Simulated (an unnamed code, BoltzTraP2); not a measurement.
# Band extrema and thermoelectric coefficients of Sr2SeO (invented, started as CuAu-ordered zincblende), part 2 of 4

How do electrons and holes move in Sr2SeO (invented, started as CuAu-ordered zincblende)? Find the band edges, their curvature and the transport coefficients against doping.

unnamed code; DFT LDA, scalar-relativistic, plane waves, PAW.

So far, gap on the ground-state mesh (eV): step 2 (a first look on a coarse mesh) 1.51; step 3 (relaxing cell and atoms) 1.50.

## 4. Relaxing the structure, k-mesh 6×6×6

Band edges move by tens of meV for each per cent of volume, so cell and ions are relaxed before anything is read from the bands.

Input file input.yaml:

```yaml
crystal:
  lattice:
    - [4.2979754552, 0.0, 0.0]
    - [0.0, 4.2979754552, 0.0]
    - [0.0, 0.0, 6.0651843966]
  atoms:
    - { symbol: O, position: [0.0, 0.0, 0.0] }
    - { symbol: Se, position: [0.5, 0.5, 0.5] }
    - { symbol: Sr, position: [0.0, 0.5, 0.1863559319] }
    - { symbol: Sr, position: [0.5, 0.0, 0.8136440681] }
kpoints:
  mp_grid: { grid: [6, 6, 6] }
hamiltonian:
  xc: lda
scf:
  occupations: { method: gaussian, width: 0.02 }
output:
  forces: true
  stress: true
  eigenvalues: true
  write_density: true
  write_potential: true
  elf: true
  volumetric_format: npy
relax:
  adjacent_minimum: "off"
  f_tol: 0.005
  max_steps: 80
  cell: { stress_tol: 0.05 }
```

Command:

```
$ dft run input.yaml --threads 2 --pin off --max-ram 5120MiB --backend cpu --events-out ev --progress --plain --runs-dir out
```

Numbers of over 12 decimals in the logs are rounded to 6 here.

The program printed:

```text
[...]
Crystal: 4 atoms, lattice volume = 112.040 Å³
Basis set: ecut = 420 eV, 2173 PW (Γ)
Bands: 26, of which v1, the nominal top of the filled ones, is band 21 counted from 1 (20 counted from 0)
Symmetry: 8 space group operations
[...]
k-points: 40 of 216 (time reversal used)
[...]
SCF iter   1: F=—  HF=-12833.167943 eV  |F-HF|=—  |Δ(HF+E_count)|=         —  Δρ=7.32e-3  dr2=5.97e-2  ethr=1.77e-3  ⟨swp⟩=10.3  Hψ=6133  notcnv=0
[...]
SCF iter   8: F=-12833.152709 eV  HF=-12833.152709 eV  |F-HF|=9.58e-9  |Δ(HF+E_count)|=   4.51e-8  Δρ=3.30e-6  dr2=1.60e-8  ethr=2.38e-10  ⟨swp⟩=15.0  Hψ=7946  notcnv=0
SCF 1 converged in 8 iterations: F = -12833.152709 eV  dr2 = 1.60e-8
[...]
relax step   1: F+E_penalty+E_count = -12833.15270941 eV  Δ(F+E_penalty+E_count) = +0.000e0 eV  max|allowed force component| = 3.052e-2 eV/Å  Δτ_max = 0.0000 Å  P = -0.111 GPa  Ω = 112.040 Å³  (8 SCF iters, dr2 threshold 1.00e-7 eV, accepted)
Crystal: 4 atoms, lattice volume = 111.623 Å³
Basis set: ecut = 420 eV, 2165 PW (Γ)
[...]
SCF iter   6: F=-12833.154443 eV  HF=-12833.154443 eV  |F-HF|=1.84e-9  |Δ(HF+E_count)|=   1.61e-8  Δρ=6.54e-6  dr2=4.55e-8  ethr=4.72e-10  ⟨swp⟩=12.0  Hψ=8548  notcnv=0
SCF 2 converged in 6 iterations: F = -12833.154443 eV  dr2 = 4.55e-8
  Residual-converged pass: ⟨swp⟩=1.0  Hψ=1200  notcnv=0  max |occ|·‖R‖ = 7.0e-9 eV (tolerance 1.0e-8 eV)  dr2=4.55e-8  dr2_onsite=5.13e-9  max |Δocc| = 0.0e0
relax step   2: F+E_penalty+E_count = -12833.15444269 eV  Δ(F+E_penalty+E_count) = -1.733e-3 eV  max|allowed force component| = 2.573e-2 eV/Å  Δτ_max = 0.0112 Å  P = +0.029 GPa  Ω = 111.623 Å³  energy of the carried Pulay correction = +4.125e-4 eV  (6 SCF iters, dr2 threshold 1.98e-7 eV, accepted)
Crystal: 4 atoms, lattice volume = 110.933 Å³
Basis set: ecut = 420 eV, 2171 PW (Γ)
[...]
SCF iter   7: F=-12833.158345 eV  HF=-12833.158345 eV  |F-HF|=1.57e-9  |Δ(HF+E_count)|=   6.04e-8  Δρ=2.11e-6  dr2=5.42e-9  ethr=3.22e-10  ⟨swp⟩=11.1  Hψ=8278  notcnv=0
SCF 3 converged in 7 iterations: F = -12833.158345 eV  dr2 = 5.42e-9
relax step   3: F+E_penalty+E_count = -12833.15834484 eV  Δ(F+E_penalty+E_count) = -3.902e-3 eV  max|allowed force component| = 2.419e-2 eV/Å  Δτ_max = 0.0154 Å  P = +0.239 GPa  Ω = 110.933 Å³  energy of the carried Pulay correction = +1.099e-3 eV  (7 SCF iters, dr2 threshold 1.35e-7 eV, accepted)
[... from here on, the SCF cycles and remarks between the steps are left out ...]
relax step   4: F+E_penalty+E_count = -12833.17531933 eV  Δ(F+E_penalty+E_count) = -1.697e-2 eV  max|allowed force component| = 1.225e-2 eV/Å  Δτ_max = 0.0466 Å  P = +0.103 GPa  Ω = 110.066 Å³  energy of the carried Pulay correction = +1.966e-3 eV  (8 SCF iters, dr2 threshold 3.63e-7 eV, accepted)
relax step   5: F+E_penalty+E_count = -12833.21125700 eV  Δ(F+E_penalty+E_count) = -3.594e-2 eV  max|allowed force component| = 9.750e-2 eV/Å  Δτ_max = 0.0513 Å  P = -0.187 GPa  Ω = 108.769 Å³  energy of the carried Pulay correction = +3.278e-3 eV  (7 SCF iters, dr2 threshold 3.17e-7 eV, accepted)
relax step   6: F+E_penalty+E_count = -12833.27161143 eV  Δ(F+E_penalty+E_count) = -6.035e-2 eV  max|allowed force component| = 1.997e-1 eV/Å  Δτ_max = 0.0596 Å  P = -0.530 GPa  Ω = 106.861 Å³  energy of the carried Pulay correction = +5.235e-3 eV  (8 SCF iters, dr2 threshold 4.00e-7 eV, accepted)
relax step   7: F+E_penalty+E_count = -12833.34885926 eV  Δ(F+E_penalty+E_count) = -7.725e-2 eV  max|allowed force component| = 3.024e-1 eV/Å  Δτ_max = 0.0685 Å  P = -0.845 GPa  Ω = 104.365 Å³  energy of the carried Pulay correction = +7.847e-3 eV  (8 SCF iters, dr2 threshold 4.00e-7 eV, accepted)
relax step   8: F+E_penalty+E_count = -12833.42604442 eV  Δ(F+E_penalty+E_count) = -7.719e-2 eV  max|allowed force component| = 3.872e-1 eV/Å  Δτ_max = 0.0856 Å  P = -1.125 GPa  Ω = 101.251 Å³  energy of the carried Pulay correction = +1.119e-2 eV  (8 SCF iters, dr2 threshold 4.00e-7 eV, accepted)
relax step   9: F+E_penalty+E_count = -12833.50849176 eV  Δ(F+E_penalty+E_count) = -8.245e-2 eV  max|allowed force component| = 3.190e-1 eV/Å  Δτ_max = 0.1700 Å  P = +0.034 GPa  Ω = 95.827 Å³  energy of the carried Pulay correction = +1.726e-2 eV  (9 SCF iters, dr2 threshold 4.00e-7 eV, accepted)
relax step  10: F+E_penalty+E_count = -12833.55007150 eV  Δ(F+E_penalty+E_count) = -4.158e-2 eV  max|allowed force component| = 3.178e-2 eV/Å  Δτ_max = 0.1915 Å  P = +0.751 GPa  Ω = 95.183 Å³  energy of the carried Pulay correction = +1.800e-2 eV  (8 SCF iters, dr2 threshold 4.00e-7 eV, accepted)
relax step  11: F+E_penalty+E_count = -12833.56958399 eV  Δ(F+E_penalty+E_count) = -1.951e-2 eV  max|allowed force component| = 2.360e-2 eV/Å  Δτ_max = 0.1400 Å  P = -0.099 GPa  Ω = 95.038 Å³  energy of the carried Pulay correction = +1.817e-2 eV  (7 SCF iters, dr2 threshold 4.00e-7 eV, accepted)
relax step  12: F+E_penalty+E_count = -12833.57266330 eV  Δ(F+E_penalty+E_count) = -3.079e-3 eV  max|allowed force component| = 1.284e-2 eV/Å  Δτ_max = 0.0887 Å  P = +0.116 GPa  Ω = 94.327 Å³  energy of the carried Pulay correction = +1.900e-2 eV  (7 SCF iters, dr2 threshold 1.00e-7 eV, accepted)
relax step  13: F+E_penalty+E_count = -12833.57302578 eV  Δ(F+E_penalty+E_count) = -3.625e-4 eV  max|allowed force component| = 5.208e-3 eV/Å  Δτ_max = 0.0553 Å  P = -0.084 GPa  Ω = 94.528 Å³  energy of the carried Pulay correction = +1.876e-2 eV  (7 SCF iters, dr2 threshold 7.48e-8 eV, accepted)
relax step  14: F+E_penalty+E_count = -12833.57336114 eV  Δ(F+E_penalty+E_count) = -3.354e-4 eV  max|allowed force component| = 2.682e-3 eV/Å  Δτ_max = 0.0340 Å  P = -0.017 GPa  Ω = 94.400 Å³  energy of the carried Pulay correction = +1.891e-2 eV  (7 SCF iters, dr2 threshold 4.05e-8 eV, accepted)
relax step  15: F+E_penalty+E_count = -12833.57349255 eV  Δ(F+E_penalty+E_count) = -1.314e-4 eV  max|allowed force component| = 1.187e-3 eV/Å  Δτ_max = 0.0312 Å  P = +0.006 GPa  Ω = 94.352 Å³  energy of the carried Pulay correction = +1.897e-2 eV  (9 SCF iters, accepted)
relax step  16: F+E_penalty+E_count = -12833.57354547 eV  Δ(F+E_penalty+E_count) = -5.292e-5 eV  max|allowed force component| = 6.134e-4 eV/Å  Δτ_max = 0.0270 Å  P = +0.005 GPa  Ω = 94.329 Å³  energy of the carried Pulay correction = +1.899e-2 eV  (9 SCF iters, accepted)
relax step  17: F+E_penalty+E_count = -12833.57351528 eV  Δ(F+E_penalty+E_count) = +3.020e-5 eV  max|allowed force component| = 5.723e-5 eV/Å  Δτ_max = 0.0253 Å  P = +0.005 GPa  Ω = 94.358 Å³  energy of the carried Pulay correction = +1.896e-2 eV  (9 SCF iters, accepted)
relax step  18: F+E_penalty+E_count = -12833.61467982 eV  Δ(F+E_penalty+E_count) = -4.116e-2 eV  max|allowed force component| = 1.896e-4 eV/Å  Δτ_max = 0.0000 Å  P = +0.474 GPa  Ω = 94.358 Å³  stress off target by 8.02e-1 GPa  SCF on the basis re-selected at this cell (its energy is not comparable with the rows above)  (8 SCF iters)
relax step  19: F+E_penalty+E_count = -12833.61623268 eV  Δ(F+E_penalty+E_count) = -1.553e-3 eV  max|allowed force component| = 4.542e-3 eV/Å  Δτ_max = 0.1143 Å  P = +0.082 GPa  Ω = 94.648 Å³  energy of the carried Pulay correction = -3.572e-4 eV  (6 SCF iters, dr2 threshold 4.00e-7 eV, accepted)
relax step  20: F+E_penalty+E_count = -12833.61350946 eV  Δ(F+E_penalty+E_count) = +2.723e-3 eV  max|allowed force component| = 3.861e-3 eV/Å  Δτ_max = 0.1955 Å  P = -0.536 GPa  Ω = 95.693 Å³  energy of the carried Pulay correction = -1.547e-3 eV  (8 SCF iters, dr2 threshold 3.49e-8 eV, rejected (line search))
relax step  21: F+E_penalty+E_count = -12833.61633379 eV  Δ(F+E_penalty+E_count) = -1.011e-4 eV  max|allowed force component| = 3.275e-4 eV/Å  Δτ_max = 0.0946 Å  P = +0.008 GPa  Ω = 94.779 Å³  energy of the carried Pulay correction = -5.051e-4 eV  (10 SCF iters, accepted)
[...]
SCF iter   1: F=—  HF=-12833.616896 eV  |F-HF|=—  |Δ(HF+E_count)|=         —  Δρ=1.39e-4  dr2=4.99e-7  ethr=5.83e-7  ⟨swp⟩=3.6  Hψ=8807  notcnv=0
eigensolver tolerance schedule: the retry pair's looser diagonalisation over-reported the residual by 489.61 of it (diagonalisation noise at 0.10 of the residual, at the tolerance the schedule requests for it); recorded, not acted on — ethr = c·dr2/N_el stays at c = 1.0e-1
[...]
SCF iter   2: F=—  HF=-12833.616910 eV  |F-HF|=—  |Δ(HF+E_count)|=   1.31e-5  Δρ=7.01e-5  dr2=1.40e-7  ethr=1.19e-9  ⟨swp⟩=2.6  Hψ=2032  notcnv=0
[...]
SCF iter   6: F=-12833.616915 eV  HF=-12833.616915 eV  |F-HF|=7.28e-12  |Δ(HF+E_count)|=    0.00e0  Δρ=5.45e-8  dr2=3.91e-12  ethr=1.00e-12  ⟨swp⟩=6.2  Hψ=4997  notcnv=0
SCF 22 converged in 6 iterations: F = -12833.616915 eV  dr2 = 3.91e-12
relax step  22: F+E_penalty+E_count = -12833.61691506 eV  Δ(F+E_penalty+E_count) = -5.813e-4 eV  max|allowed force component| = 3.273e-4 eV/Å  Δτ_max = 0.0000 Å  P = +0.017 GPa  Ω = 94.779 Å³  stress off target by 4.49e-2 GPa  SCF on the basis re-selected at this cell (its energy is not comparable with the rows above)  (6 SCF iters)
[...]
SCF converged after 6 iterations
Free energy (F): -12833.616915 eV
[...]
Internal energy: -12833.616915 eV  (E = F + TS)
E sigma→0 (E₀):  -12833.616915 eV
Fermi energy:    7.867798 eV
[...]
--- Forces (eV/Å), atoms counted from 1 ---
  atom   1  O      0.00000000    -0.00000000     0.00000000
  atom   2  Se     0.00000000     0.00000000     0.00000000
  atom   3  Sr    -0.00000000     0.00000000    -0.00032728
  atom   4  Sr    -0.00000000     0.00000000     0.00032728
  max |Σ_I F_I| component: 9.54e-18 eV/Å
--- Stress (GPa, compression-positive) ---
        0.044853       0.000000       0.000000
        0.000000       0.044853       0.000000
        0.000000       0.000000      -0.037394
  P = ⅓ Tr σ = 0.0174 GPa (0.174 kbar)
--- Band table (eV; the first three rows and the last of 40) ---
  k-point 0: bands = [... 17 lower, 6.4076, 6.9876, 7.0705, 7.0705, 8.6650, 9.8390, 9.9252, 10.3582, ... 1 higher]
  k-point 1: bands = [... 17 lower, 5.7702, 6.7324, 7.0466, 7.0466, 9.4940, 10.0322, 10.9059, 11.0513, ... 1 higher]
  k-point 2: bands = [... 17 lower, 5.3536, 6.4189, 7.0318, 7.0318, 10.2721, 11.0952, 12.4352, 12.7497, ... 1 higher]
  k-point 39: bands = [... 17 lower, 5.2079, 5.5107, 5.8259, 5.8259, 10.5494, 10.5494, 11.6955, 12.6638, ... 1 higher]
--- Relaxed structure (20 steps of the walk, 19 accepted, 2 SCFs on fresh bases) ---
[...]
cell:  # Å, volume = 94.7786 Å³
    - [4.831477, 0.0, 0]
    - [0, 4.831477, 0.0]
    - [0, 0.0, 4.060229]
  atoms:
    - { symbol: O, position: [0, 0.0, -5.00523295657951e-19] }
    - { symbol: Se, position: [0.5, 0.5, 0.5] }
    - { symbol: Sr, position: [0, 0.5, 0.00154923] }
    - { symbol: Sr, position: [0.5, 0.0, 0.998451] }
```

The job ended after 1.7 min (2 threads of Intel Xeon Platinum 8559C (Emerald Rapids), shared host; peak memory 0.47 GiB).

The steps of the relaxation:

| step | energy less that of the first step (eV) | largest force component (eV/Å) | pressure (GPa) | volume (Å³) |
| --- | --- | --- | --- | --- |
| 1 | 0.0000 | 0.0305 | -0.11 | 112.04 |
| 2 | -0.0017 | 0.0257 | 0.03 | 111.62 |
| 3 | -0.0056 | 0.0242 | 0.24 | 110.93 |
| 4 | -0.0226 | 0.0122 | 0.10 | 110.07 |
| 5 | -0.0585 | 0.0975 | -0.19 | 108.77 |
| 6 | -0.1189 | 0.1997 | -0.53 | 106.86 |
| 7 | -0.1961 | 0.3024 | -0.85 | 104.37 |
| 8 | -0.2733 | 0.3872 | -1.12 | 101.25 |
| 9 | -0.3558 | 0.3190 | 0.03 | 95.83 |
| 10 | -0.3974 | 0.0318 | 0.75 | 95.18 |
| 11 | -0.4169 | 0.0236 | -0.10 | 95.04 |
| 12 | -0.4200 | 0.0128 | 0.12 | 94.33 |
| 13 | -0.4203 | 0.0052 | -0.08 | 94.53 |
| 14 | -0.4207 | 0.0027 | -0.02 | 94.40 |
| 15 | -0.4208 | 0.0012 | 0.01 | 94.35 |
| 16 | -0.4208 | 0.0006 | 0.00 | 94.33 |
| 17 | -0.4208 | 0.0001 | 0.00 | 94.36 |
| 18* | -0.4620 | 0.0002 | 0.47 | 94.36 |
| 19 | -0.4635 | 0.0045 | 0.08 | 94.65 |
| 20 | -0.4608 | 0.0039 | -0.54 | 95.69 |
| 21 | -0.4636 | 0.0003 | 0.01 | 94.78 |
| 22* | -0.4642 | 0.0003 | 0.02 | 94.78 |

Relaxation steps marked * repeat the geometry before them on a plane-wave basis chosen anew for their cell, so energy and pressure can jump there. Relaxation step 20 was tried and not accepted.

Forces are held to the 8 operations that the run works with; a distortion that breaks them can't arise in this run.

| cell as run | before | after | change |
| --- | --- | --- | --- |
| a (Å) | 4.298 | 4.831 | +12.4 % |
| b (Å) | 4.298 | 4.831 | +12.4 % |
| c (Å) | 6.065 | 4.060 | -33.1 % |
| volume (Å³/atom) | 28.01 | 23.69 | -15.4 % |

The atoms that moved most (Å, as changes of fractional coordinates times the final cell):

| atom | dx | dy | dz | length |
| --- | --- | --- | --- | --- |
| Sr4 | 0.000 | 0.000 | 0.750 | 0.750 |
| Sr3 | 0.000 | 0.000 | -0.750 | 0.750 |

The relaxed structure:

```cif
data_structure
_symmetry_space_group_name_H-M 'P 1'
_symmetry_Int_Tables_number 1
_cell_length_a 4.8315
_cell_length_b 4.8315
_cell_length_c 4.0602
_cell_angle_alpha 90.000
_cell_angle_beta 90.000
_cell_angle_gamma 90.000
_cell_volume 94.78
loop_
_atom_site_label
_atom_site_type_symbol
_atom_site_fract_x
_atom_site_fract_y
_atom_site_fract_z
_atom_site_occupancy
O1 O 0.00000 0.00000 0.00000 1
Se2 Se 0.50000 0.50000 0.50000 1
Sr3 Sr 0.00000 0.50000 0.00155 1
Sr4 Sr 0.50000 0.00000 0.99845 1
```

This step gave:

* free energy: -12833.6169 eV
* pressure: 0.01744 GPa
* energy per atom: -3208.4042 eV
* volume per atom: 23.69 Å³
* VBM k: 0, 0, 0
* gap on the ground-state mesh: 1.594 eV
* direct gap on the ground-state mesh: 1.594 eV

ELF in the ab plane at fractional z = 0.002, with atoms of O and Sr within 0.2 Å of it. It is the smooth field of the valence electrons, not physical close to the nuclei.

Values, 13 rows by 14 columns, each cell a mean:
```
0.62 0.79 0.69 0.22 0.49 0.83 0.55 0.37 0.73 0.78 0.24 0.41 0.79 0.73
0.79 0.76 0.57 0.18 0.29 0.76 0.84 0.83 0.83 0.59 0.14 0.33 0.69 0.79
0.31 0.29 0.21 0.08 0.08 0.32 0.55 0.60 0.48 0.18 0.06 0.14 0.25 0.30
0.44 0.35 0.18 0.05 0.02 0.05 0.09 0.10 0.07 0.03 0.03 0.09 0.26 0.41
0.81 0.81 0.62 0.20 0.03 0.05 0.06 0.07 0.06 0.04 0.07 0.39 0.74 0.82
0.36 0.72 0.81 0.42 0.06 0.07 0.10 0.11 0.09 0.05 0.15 0.65 0.83 0.55
0.13 0.63 0.82 0.47 0.06 0.07 0.11 0.12 0.10 0.05 0.17 0.69 0.81 0.38
0.67 0.81 0.75 0.32 0.04 0.06 0.08 0.09 0.08 0.04 0.11 0.54 0.82 0.76
0.71 0.63 0.38 0.10 0.03 0.04 0.05 0.06 0.05 0.03 0.04 0.20 0.51 0.68
0.22 0.18 0.12 0.05 0.04 0.13 0.27 0.30 0.22 0.07 0.04 0.08 0.14 0.20
0.62 0.57 0.41 0.14 0.17 0.59 0.78 0.81 0.74 0.39 0.10 0.25 0.51 0.60
0.77 0.82 0.65 0.20 0.41 0.83 0.75 0.68 0.82 0.72 0.20 0.39 0.77 0.80
0.40 0.75 0.70 0.23 0.53 0.81 0.35 0.11 0.61 0.80 0.27 0.43 0.80 0.61
```
Columns run along a (4.8 Å), rows up along b (4.8 Å). Atoms in or near the plane, at fractional coordinates: O at (0.00, 0.00), Sr at (0.00, 0.50), Sr at (0.50, 0.00).

Electrostatic potential energy in the ab plane at fractional z = 0.002, with atoms of O and Sr within 0.2 Å of it. With pseudopotentials it is smooth inside the atoms' cores, unlike the true potential.

Ten even steps from '0' (-132 eV) to '9' (10 eV), each cell a mean:
```
67999510379997
89999865789999
99999998999999
99999999999999
57899999999986
03799999999851
02799999999850
25899999999973
78999999999998
99999999999999
99999887899999
78999732589998
57998400179986
```
Columns run along a (4.8 Å; values clipped at the 3rd and 97th percentile), rows up along b (4.8 Å). Atoms in or near the plane, at fractional coordinates: O at (0.00, 0.00), Sr at (0.00, 0.50), Sr at (0.50, 0.00).

Valence density in the ab plane at fractional z = 0.002, with atoms of O and Sr within 0.2 Å of it. It is the smooth field of the valence electrons, not physical close to the nuclei.

Ten even steps from '0' (0.1 e/Å³) to '9' (6.9 e/Å³), each cell a mean:
```
74100233310026
21000122200001
00000000000000
00000000000000
22000000000012
33100000000023
23200000000023
32100000000023
11000000000001
00000000000000
10000011100000
42000233310013
95100332320027
```
Columns run along a (4.8 Å), rows up along b (4.8 Å). Atoms in or near the plane, at fractional coordinates: O at (0.00, 0.00), Sr at (0.00, 0.50), Sr at (0.50, 0.00).

## 5. Relaxation, k-mesh 6×6×8

This relaxation starts from the cell in which the run before ended, with a plane-wave basis chosen for that cell.

input.yaml, the sections that differ from step 4:

```yaml
crystal:
  lattice:
    - [4.8314767782, 0.0, 0.0]
    - [0.0, 4.8314767782, 0.0]
    - [0.0, 0.0, 4.0602293591]
  atoms:
    - { symbol: O, position: [0.0, 0.0, 0.0] }
    - { symbol: Se, position: [0.5, 0.5, 0.5] }
    - { symbol: Sr, position: [0.0, 0.5, 0.001549228] }
    - { symbol: Sr, position: [0.5, 0.0, 0.998450772] }
kpoints:
  mp_grid: { grid: [6, 6, 8] }
# hamiltonian, scf, output, relax: as in step 4
```

The program printed:

```text
[...]
Crystal: 4 atoms, lattice volume = 94.779 Å³
Basis set: ecut = 420 eV, 1865 PW (Γ)
Bands: 26, of which v1, the nominal top of the filled ones, is band 21 counted from 1 (20 counted from 0)
Symmetry: 8 space group operations
[...]
k-points: 50 of 288 (time reversal used)
[...]
--- Relaxed structure (1 steps of the walk, 1 accepted, 1 SCFs on fresh bases) ---
[...]
cell:  # Å, volume = 94.7786 Å³
    - [4.8314767782, 0.0, 0.0]
    - [0.0, 4.8314767782, 0.0]
    - [0.0, 0.0, 4.0602293591]
  atoms:
    - { symbol: O, position: [0.0, 0.0, 0.0] }
    - { symbol: Se, position: [0.500000, 0.500000, 0.5] }
    - { symbol: Sr, position: [0.0, 0.500000, 0.001549228] }
    - { symbol: Sr, position: [0.500000, 0.0, 0.998451] }
[key lines of the parts left out:]
SCF converged after 6 iterations
Free energy (F): -12833.617446 eV
Fermi energy:    7.867830 eV
P = ⅓ Tr σ = 0.0151 GPa (0.151 kbar)
```

Elapsed: 9.3 s, on 2 threads; peak memory 0.47 GiB; 17 s of CPU time.

Little changed from the start: no atom moved by 0.005 Å and no cell edge by 0.1 %.

This step gave:

```yaml
free_energy: -12833.6174 eV
pressure: 0.01505 GPa
energy_per_atom: -3208.4044 eV
```

(Continued in part 3 of 4.)

[Launcher and loader lines and one remark on files are left out of these logs.]

[Logs are printed without paths, hosts, clocks, repeated set-up lines and the standing remarks that a program may print on its own settings, such as how far it seeks lower states.]

[Hosts, paths, dates, database ids (printed as entryN), source tags and the programs' standing remarks are cut or masked in the printed files.]
